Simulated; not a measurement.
**I(V) of Au(100) / 3 layers MgO / Au(100)**

Aim: the current through Au(100) / 3 layers MgO / Au(100) against voltage, with the density solved under bias.

Method: plane-wave DFT, PBE+D3(BJ), PAW files; relaxation of a short slab with its lowest layers held; PAW set soft_1, in the first sound run; inputs show where later runs differ.

### 1. The starting structure

The cell holds 14 atoms: 8 Au, 3 O and 3 Mg. Cell: a = 2.884 Å, b = 2.884 Å, c = 37.385 Å, α = 90.0°, β = 90.0°, γ = 90.0°. It derives from MgO and Au. Vacuum lies along c.

### 2. Relaxing the junction's middle

The distances at the junction aren't known in advance. A short slab of four layers a side finds them cheaply; its lowest layers are held. D3(BJ) dispersion is added in case the barrier binds weakly; it also acts between the metal's atoms, where it tends to overbind.

input.yaml

```yaml
crystal:
  lattice:
    - [2.8837582304, 0.0, 0.0]
    - [0.0, 2.8837582304, 0.0]
    - [0.0, 0.0, 37.3848864556]
  atoms:
    - { symbol: Au, position: [0.5, 0.5, 0.1604926634] }
    - { symbol: Au, position: [0.0, 0.0, 0.2150367638] }
    - { symbol: Au, position: [0.5, 0.5, 0.2695808642] }
    - { symbol: Au, position: [0.0, 0.0, 0.3241249646] }
    - { symbol: O, position: [0.0, 0.0, 0.4016964186] }
    - { symbol: Mg, position: [0.5, 0.5, 0.4016964186] }
    - { symbol: O, position: [0.5, 0.5, 0.4598768341] }
    - { symbol: Mg, position: [0.0, 0.0, 0.4598768341] }
    - { symbol: O, position: [0.0, 0.0, 0.5180572496] }
    - { symbol: Mg, position: [0.5, 0.5, 0.5180572496] }
    - { symbol: Au, position: [0.0, 0.0, 0.5956287036] }
    - { symbol: Au, position: [0.5, 0.5, 0.650172804] }
    - { symbol: Au, position: [0.0, 0.0, 0.7047169044] }
    - { symbol: Au, position: [0.5, 0.5, 0.7592610048] }
kpoints:
  mp_grid: { grid: [9, 9, 1] }
hamiltonian:
  xc: pbe
  dispersion: d3bj
  pseudopotentials: { kind: paw, paw: { folder: soft_1 } }
scf:
  occupations: { method: fermi_dirac, width: 0.1 }
relax:
  f_tol: 0.03
  max_steps: 80
  constraints: [{ sites: [0, 1] }]
output:
  write_potential: true
  write_density: true
  volumetric_format: npy
```

On the command line:

```console
$ dft run input.yaml --threads 4 --pin off --max-ram 15360MiB --backend cpu --events-out ev --progress --plain --runs-dir out
```

Numbers of over 12 decimals in the logs are rounded to 6 here.

What it wrote:

```text
Warning: crystal.symmetry: narrowed to the stabiliser of the relax constraints — unitary ops 16 → 8; lowered at sites 0, 1, 12, 13 (the operations that carried what is held of a site onto what its image site leaves free; the constrained walk keeps no symmetry that its constraints do not admit)
Engine: dft, aarch64-unknown-linux-gnu
Pseudopotentials: kind: paw
Pseudopotential: Au, paw, valence charge 19, recommended cutoff 420 eV (normal), soft_1/Au.paw
Pseudopotential: O, paw, valence charge 6, recommended cutoff 420 eV (normal), soft_1/O.paw
Pseudopotential: Mg, paw, valence charge 10, recommended cutoff 420 eV (normal), soft_1/Mg.paw
Functional definition: PBE
  parameter kappa = 0.804
  parameter beta = 0.066725
  exchange = pbe_x(kappa = kappa, mu = beta*pi^2/3)
  correlation = pbe_c(beta = beta)
Crystal: 14 atoms, lattice volume = 310.895 Å³
Basis set: ecut = 420 eV, 6057 PW (Γ), exchange–correlation on 40×40×500 points (8 copies of the dense FFT grid, shifted against one another)
Bands: 120, of which v1, the nominal top of the filled ones, is band 100 counted from 1 (99 counted from 0)
Symmetry: 8 space group operations
k-points: 15 of 81
Non-local potential: Au, projectors of the file, l = 0: 3, l = 1: 2, l = 2: 2, l = 3: 1
Non-local potential: O, projectors of the file, l = 0: 2, l = 1: 2, l = 2: 1
Non-local potential: Mg, projectors of the file, l = 0: 3, l = 1: 2, l = 2: 1
PAW form: soft (Blöchl's): semilocal exchange-correlation on the pseudo side does not see the compensation charge
PAW one-centre angular grid: Au, 590 points (default); XC on 64 Gauss nodes
PAW one-centre angular grid: O, 110 points (default); XC on 64 Gauss nodes
PAW one-centre angular grid: Mg, 110 points (default); XC on 64 Gauss nodes
Initial density: superposition of atomic densities (neutral atoms: chi_scale 0, normalization atom)
Initial wavefunctions: pseudopotential atomic-orbital guess
Functional: x = pbe(κ = 0.804, μ = 0.219515), c = pbe(β = 0.066725)
SCF iter   1: F=—  HF=-112704.659609 eV  |F-HF|=—  |Δ(HF+E_count)|=         —  Δρ=9.23e-2  dr2=4.62e1  ethr=3.10e-3  ⟨swp⟩=7.6  Hψ=7519  notcnv=0  defer=28
preconditioner: auto → LDOS  [metal: Δε(μ)=0.133 eV  Ē_g=10.169 eV  σ=0.100 eV  W_gap=0.29  n_scr=90 (ndim 8)  ℏωp=22.3 eV  f_vac=0.324  D(μ)=4.09/eV (n_scr^D=18)  β→1.0]
SCF iter   2: F=—  HF=-112703.405246 eV  |F-HF|=—  |Δ(HF+E_count)|=    1.25e0  Δρ=1.03e-1  dr2=2.67e1  ethr=3.10e-3  ⟨swp⟩=4.0  Hψ=4669  notcnv=0  defer=131
SCF iter   3: F=—  HF=-112695.785965 eV  |F-HF|=—  |Δ(HF+E_count)|=    7.62e0  Δρ=1.08e-2  dr2=1.41e0  ethr=3.10e-3  ⟨swp⟩=3.0  Hψ=3600  notcnv=0  defer=157
SCF iter   4: F=—  HF=-112695.667711 eV  |F-HF|=—  |Δ(HF+E_count)|=   1.18e-1  Δρ=7.88e-3  dr2=2.23e-1  ethr=7.07e-4  ⟨swp⟩=2.7  Hψ=2931  notcnv=0  defer=154
SCF iter   5: F=—  HF=-112695.609304 eV  |F-HF|=—  |Δ(HF+E_count)|=   5.84e-2  Δρ=1.74e-3  dr2=6.25e-3  ethr=1.12e-4  ⟨swp⟩=2.1  Hψ=2895  notcnv=0  defer=152
SCF iter   6: F=—  HF=-112695.608471 eV  |F-HF|=—  |Δ(HF+E_count)|=   8.34e-4  Δρ=5.27e-4  dr2=1.02e-3  ethr=3.13e-6  ⟨swp⟩=3.7  Hψ=4000  notcnv=0  defer=152
SCF iter   7: F=—  HF=-112695.608374 eV  |F-HF|=—  |Δ(HF+E_count)|=   9.67e-5  Δρ=2.05e-4  dr2=2.13e-4  ethr=5.10e-7  ⟨swp⟩=2.1  Hψ=2500  notcnv=0  defer=152
SCF iter   8: F=—  HF=-112695.608343 eV  |F-HF|=—  |Δ(HF+E_count)|=   3.13e-5  Δρ=6.30e-5  dr2=2.94e-5  ethr=1.07e-7  ⟨swp⟩=2.2  Hψ=2533  notcnv=0  defer=152
SCF iter   9: F=-112695.608344 eV  HF=-112695.608348 eV  |F-HF|=3.69e-6  |Δ(HF+E_count)|=   4.87e-6  Δρ=3.65e-5  dr2=4.76e-6  ethr=1.12e-8  ⟨swp⟩=12.3  Hψ=16880  notcnv=0
SCF 1 converged in 9 iterations: F = -112695.608344 eV  dr2 = 4.76e-6
  greatest PAW one-centre occupation: 1.000 electrons in one spin orbital (limit 2), on the Au atom at site 2 (counted from 0), in its partial waves of l = 0
relax step   1: F+E_penalty+E_count = -112695.60834394 eV  Δ(F+E_penalty+E_count) = +0.000e0 eV  max|allowed force component| = 3.729e-1 eV/Å  Δτ_max = 0.0000 Å  (9 SCF iters, dr2 threshold 2.25e-5 eV, accepted)
Initial density: handed on by an earlier stage of this run
Initial wavefunctions: those handed on with the density
iter 1 solved again at ethr=2.00e-4 eV; its pass at ethr=3.10e-3 eV (dr2=4.00e-1 eV) is discarded
SCF iter   1: F=—  HF=-112695.717431 eV  |F-HF|=—  |Δ(HF+E_count)|=         —  Δρ=6.39e-3  dr2=4.08e-1  ethr=2.00e-4  ⟨swp⟩=1.1  Hψ=6600  notcnv=0  defer=134
preconditioner: auto → LDOS  [metal: Δε(μ)=0.067 eV  Ē_g=10.335 eV  σ=0.100 eV  W_gap=0.17  n_scr=90 (ndim 8)  ℏωp=22.3 eV  f_vac=0.321  D(μ)=2.81/eV (n_scr^D=14)  β→1.0]
SCF iter   2: F=—  HF=-112695.709356 eV  |F-HF|=—  |Δ(HF+E_count)|=   8.08e-3  Δρ=4.58e-3  dr2=1.70e-1  ethr=2.00e-4  ⟨swp⟩=2.3  Hψ=2981  notcnv=0  defer=134
SCF iter   3: F=—  HF=-112695.674767 eV  |F-HF|=—  |Δ(HF+E_count)|=   3.46e-2  Δρ=1.42e-3  dr2=1.52e-2  ethr=8.48e-5  ⟨swp⟩=2.2  Hψ=3316  notcnv=0  defer=152
SCF iter   4: F=—  HF=-112695.671554 eV  |F-HF|=—  |Δ(HF+E_count)|=   3.21e-3  Δρ=3.06e-4  dr2=4.23e-4  ethr=7.59e-6  ⟨swp⟩=3.0  Hψ=2725  notcnv=0  defer=152
SCF iter   5: F=—  HF=-112695.670775 eV  |F-HF|=—  |Δ(HF+E_count)|=   7.79e-4  Δρ=8.35e-5  dr2=3.33e-5  ethr=2.12e-7  ⟨swp⟩=2.2  Hψ=2905  notcnv=0  defer=152
SCF iter   6: F=—  HF=-112695.670781 eV  |F-HF|=—  |Δ(HF+E_count)|=   5.51e-6  Δρ=3.79e-5  dr2=9.30e-6  ethr=4.35e-9  ⟨swp⟩=12.5  Hψ=17097  notcnv=0
SCF iter   7: F=-112695.670781 eV  HF=-112695.670781 eV  |F-HF|=3.88e-7  |Δ(HF+E_count)|=   6.34e-7  Δρ=8.94e-6  dr2=7.42e-7  ethr=4.35e-9  ⟨swp⟩=11.1  Hψ=14989  notcnv=0
SCF 2 converged in 7 iterations: F = -112695.670781 eV  dr2 = 7.42e-7
  Residual-converged pass: ⟨swp⟩=1.0  Hψ=1860  notcnv=0  max |occ|·‖R‖ = 7.0e-9 eV (tolerance 1.0e-8 eV)  dr2=7.42e-7  dr2_onsite=8.20e-9  max |Δocc| = 1.6e-11
relax step   2: F+E_penalty+E_count = -112695.67078082 eV  Δ(F+E_penalty+E_count) = -6.244e-2 eV  max|allowed force component| = 2.326e-1 eV/Å  Δτ_max = 0.1948 Å  (7 SCF iters, dr2 threshold 8.69e-6 eV, accepted)
SCF iter   1: F=—  HF=-112695.765452 eV  |F-HF|=—  |Δ(HF+E_count)|=         —  Δρ=7.25e-3  dr2=3.05e-1  ethr=2.43e-3  ⟨swp⟩=5.5  Hψ=4622  notcnv=0  defer=106
preconditioner: auto → LDOS  [metal: Δε(μ)=0.045 eV  Ē_g=10.368 eV  σ=0.100 eV  W_gap=0.11  n_scr=90 (ndim 8)  ℏωp=22.3 eV  f_vac=0.326  D(μ)=2.95/eV (n_scr^D=14)  β→1.0]
SCF iter   2: F=—  HF=-112695.755377 eV  |F-HF|=—  |Δ(HF+E_count)|=   1.01e-2  Δρ=5.68e-3  dr2=1.90e-1  ethr=1.53e-4  ⟨swp⟩=2.6  Hψ=3545  notcnv=0  defer=148
SCF iter   3: F=—  HF=-112695.710743 eV  |F-HF|=—  |Δ(HF+E_count)|=   4.46e-2  Δρ=1.48e-3  dr2=8.78e-3  ethr=9.48e-5  ⟨swp⟩=2.0  Hψ=2827  notcnv=0  defer=148
SCF iter   4: F=—  HF=-112695.708611 eV  |F-HF|=—  |Δ(HF+E_count)|=   2.13e-3  Δρ=2.85e-4  dr2=6.45e-4  ethr=4.39e-6  ⟨swp⟩=3.0  Hψ=3319  notcnv=0  defer=148
SCF iter   5: F=—  HF=-112695.708093 eV  |F-HF|=—  |Δ(HF+E_count)|=   5.18e-4  Δρ=9.24e-5  dr2=1.10e-4  ethr=3.23e-7  ⟨swp⟩=2.0  Hψ=2592  notcnv=0  defer=146
SCF iter   6: F=—  HF=-112695.708089 eV  |F-HF|=—  |Δ(HF+E_count)|=   4.54e-6  Δρ=3.11e-5  dr2=1.17e-5  ethr=5.48e-8  ⟨swp⟩=2.0  Hψ=2521  notcnv=0  defer=146
SCF iter   7: F=-112695.708088 eV  HF=-112695.708088 eV  |F-HF|=7.17e-9  |Δ(HF+E_count)|=   2.55e-7  Δρ=1.05e-5  dr2=4.14e-7  ethr=1.69e-9  ⟨swp⟩=12.0  Hψ=14634  notcnv=0
SCF 3 converged in 7 iterations: F = -112695.708088 eV  dr2 = 4.14e-7
relax step   3: F+E_penalty+E_count = -112695.70808834 eV  Δ(F+E_penalty+E_count) = -3.731e-2 eV  max|allowed force component| = 1.029e-1 eV/Å  Δτ_max = 0.1945 Å  (7 SCF iters, dr2 threshold 3.38e-6 eV, accepted)
[...]
relax step   4: F+E_penalty+E_count = -112695.72572570 eV  Δ(F+E_penalty+E_count) = -1.764e-2 eV  max|allowed force component| = 5.208e-2 eV/Å  Δτ_max = 0.1969 Å  (7 SCF iters, dr2 threshold 2.07e-6 eV, accepted)
[...]
relax step   5: F+E_penalty+E_count = -112695.73024109 eV  Δ(F+E_penalty+E_count) = -4.515e-3 eV  max|allowed force component| = 3.693e-2 eV/Å  Δτ_max = 0.1221 Å  (9 SCF iters, accepted)
SCF iter   1: F=—  HF=-112695.731926 eV  |F-HF|=—  |Δ(HF+E_count)|=         —  Δρ=8.01e-4  dr2=2.85e-3  ethr=1.17e-5  ⟨swp⟩=2.9  Hψ=3245  notcnv=0  defer=149
preconditioner: auto → LDOS  [metal: Δε(μ)=0.063 eV  Ē_g=10.466 eV  σ=0.100 eV  W_gap=0.16  n_scr=90 (ndim 8)  ℏωp=22.3 eV  f_vac=0.335  D(μ)=3.09/eV (n_scr^D=14)  β→1.0]
SCF iter   2: F=—  HF=-112695.731710 eV  |F-HF|=—  |Δ(HF+E_count)|=   2.16e-4  Δρ=6.33e-4  dr2=2.24e-3  ethr=1.42e-6  ⟨swp⟩=2.0  Hψ=3176  notcnv=0  defer=149
SCF iter   3: F=—  HF=-112695.731151 eV  |F-HF|=—  |Δ(HF+E_count)|=   5.59e-4  Δρ=1.79e-4  dr2=1.65e-4  ethr=1.12e-6  ⟨swp⟩=2.3  Hψ=2817  notcnv=0  defer=149
SCF iter   4: F=—  HF=-112695.731118 eV  |F-HF|=—  |Δ(HF+E_count)|=   3.33e-5  Δρ=3.22e-5  dr2=1.08e-5  ethr=8.26e-8  ⟨swp⟩=3.0  Hψ=3396  notcnv=0  defer=149
SCF iter   5: F=—  HF=-112695.730552 eV  |F-HF|=—  |Δ(HF+E_count)|=   5.66e-4  Δρ=1.35e-5  dr2=1.61e-6  ethr=5.39e-9  ⟨swp⟩=2.1  Hψ=3046  notcnv=0  defer=149
SCF iter   6: F=—  HF=-112695.730552 eV  |F-HF|=—  |Δ(HF+E_count)|=   7.54e-8  Δρ=4.37e-6  dr2=1.30e-7  ethr=8.04e-10  ⟨swp⟩=2.2  Hψ=2522  notcnv=0  defer=149
SCF iter   7: F=-112695.730552 eV  HF=-112695.730552 eV  |F-HF|=2.47e-9  |Δ(HF+E_count)|=   2.33e-8  Δρ=1.32e-6  dr2=1.66e-8  ethr=5.00e-11  ⟨swp⟩=10.0  Hψ=12599  notcnv=0
SCF 6 converged in 7 iterations: F = -112695.730552 eV  dr2 = 1.66e-8
relax step   6: F+E_penalty+E_count = -112695.73055170 eV  Δ(F+E_penalty+E_count) = -3.106e-4 eV  max|allowed force component| = 1.803e-2 eV/Å  Δτ_max = 0.0158 Å  (7 SCF iters, accepted)
NSCF: frozen V_eff on 15 k-points
the band table was solved once a step of the walk had ended and its energy, with any forces and stress, was formed, with the checks that follow a solve (9620 applications of the Hamiltonian). They found nothing against the state; the energy, forces and stress were not computed again (output.eigenvalues in the input reference)
WARN: The input density's exchange-correlation potential varies sharply where the density is thin. Do not read a vacuum level from v_tot or v_xc, or from such a field of the output density. On a cell that repeats whose density bears no net charge and no dipole along the vacuum's axis use v_es (v_loc + v_h of the components); under efield.dipole_correction with no amplitude use v_es + v_field, which holds any external [...]
SCF converged after 7 iterations
Free energy (F): -112695.730552 eV
Harris-Foulkes:  -112695.730552 eV  (|F-HF|=2.47e-9)
Internal energy: -112695.636081 eV  (E = F + TS)
E sigma→0 (E₀):  -112695.683316 eV
Entropy (-TS):   -0.094471 eV (-6.748 meV/atom)
Fermi energy:    8.820195 eV
--- Per-component energies (eV) ---
  E_band       = -4332.627323
  E_kinetic    = 5354.282695
  E_local      = -323755.561801  (includes V_loc(G=0)·N_el)
  E_nonlocal   = 1526.418570
  E_hartree    = 159223.163950
  E_xc         = -2021.473533
  E_vxc        = -2474.481956  (∫ρ·V_xc dr)
  E_paw        = -79244.443011  (= ΣΔE_a)
  E_vpaw       = -3429.587785  (= ΣTr[D̂ρ^β])
  E_aug_tail   = 0.015615  (compensation charges beyond the density's cutoff)
  E_ewald      = 126228.037909
  E_disp       = -6.076475  (pairwise vdW)
  E_smearing   = -0.094471  (= −TS)
  E_closure    = -0.000000  (closes the sum)
  Σ components = -112695.730552   (vs F -112695.730552, Δ=0.00e0)
--- Forces (eV/Å), atoms counted from 1 ---
  atom   1  Au    -0.00000000     0.00000000    -0.13189868
  atom   2  Au     0.00000000     0.00000000     0.13178208
  atom   3  Au    -0.00000000     0.00000000     0.00016331
  atom   4  Au     0.00000000     0.00000000     0.00361950
  atom   5  O      0.00000000     0.00000000    -0.01803158
  atom   6  Mg    -0.00000000     0.00000000     0.01215565
  atom   7  O     -0.00000000     0.00000000    -0.00447198
  atom   8  Mg    -0.00000000     0.00000000     0.00565444
  atom   9  O     -0.00000000     0.00000000     0.00269429
  atom  10  Mg    -0.00000000     0.00000000    -0.00356656
  atom  11  Au     0.00000000     0.00000000    -0.00106688
  atom  12  Au    -0.00000000     0.00000000     0.00049622
  atom  13  Au     0.00000000     0.00000000    -0.00022483
  atom  14  Au    -0.00000000     0.00000000     0.00266416
  max |Σ_I F_I| component: 3.09e-5 eV/Å
--- Band table (eV; the first three rows and the last of 15) ---
  k-point 0: bands = [... 96 lower, 7.0358, 7.0500, 7.1074, 7.1074, 7.1205, 7.1205, 8.5647, 8.8683, ... 16 higher]
  k-point 1: bands = [... 96 lower, 6.9162, 6.9288, 7.1530, 7.1586, 7.2539, 7.3584, 9.0457, 9.2373, ... 16 higher]
  k-point 2: bands = [... 96 lower, 6.9161, 6.9400, 7.0974, 7.0985, 7.8116, 7.8637, 9.9904, 10.0390, ... 16 higher]
  k-point 14: bands = [... 96 lower, 10.0098, 10.0266, 11.4812, 11.5006, 11.8275, 11.8423, 13.2770, 13.2828, ... 16 higher]
--- Relaxed structure (6 steps of the walk, 6 accepted, 0 SCFs on fresh bases) ---
  F+E_penalty+E_count = -112695.73055170 eV   max|allowed force component| = 1.803e-2 eV/Å
  atoms:
    - { symbol: Au, position: [0.5, 0.5, 0.160493] }
    - { symbol: Au, position: [0.0, 0.0, 0.2150367638] }
    - { symbol: Au, position: [0.5, 0.5, 0.270618] }
    - { symbol: Au, position: [0, 0.0, 0.325731] }
    - { symbol: O, position: [0, 0.0, 0.396079] }
    - { symbol: Mg, position: [0.5, 0.5, 0.394580] }
    - { symbol: O, position: [0.5, 0.5, 0.453193] }
    - { symbol: Mg, position: [0, 0.0, 0.453137] }
    - { symbol: O, position: [0, 0.0, 0.510302] }
    - { symbol: Mg, position: [0.5, 0.5, 0.511670] }
    - { symbol: Au, position: [0, 0.0, 0.580452] }
    - { symbol: Au, position: [0.5, 0.5, 0.635551] }
    - { symbol: Au, position: [0, 0.0, 0.691096] }
    - { symbol: Au, position: [0.5, 0.5, 0.746447] }
```

Elapsed: 1.8 min, on 4 threads of Arm Neoverse V1, shared host; peak memory 1.2 GiB; 7.1 min of CPU time.

Step by step:

```csv
step,energy less that of the first step (eV),largest force component (eV/Å)
1,0.0000,0.3729
2,-0.0624,0.2326
3,-0.0997,0.1029
4,-0.1174,0.0521
5,-0.1219,0.0369
6,-0.1222,0.0180
```

The atoms that moved most (Å):

```csv
atom,dx,dy,dz,length
Au11,0.000,0.000,-0.567,0.567
Au12,0.000,0.000,-0.547,0.547
Au13,0.000,0.000,-0.509,0.509
Au14,0.000,0.000,-0.479,0.479
O9,0.000,0.000,-0.290,0.290
Mg6,0.000,0.000,-0.266,0.266
Mg8,0.000,0.000,-0.252,0.252
O7,0.000,0.000,-0.250,0.250
```

Numbers from this step:

```
free energy             : -112695.7306 eV
energy at zero smearing : -112695.6833 eV
Fermi energy            : 8.820 eV
```

The largest force component on a free atom ends at 0.018 eV/Å, under the tolerance of 0.03, after 6 steps.

(Continued in part 2 of 2.)

[Logs are printed without paths, hosts, clocks, repeated set-up lines and the standing remarks that a program may print on its own settings, such as how far it seeks lower states.]

[Hosts, paths, dates, database ids (printed as entryN), source tags and the programs' standing remarks are cut or masked in the printed files.]
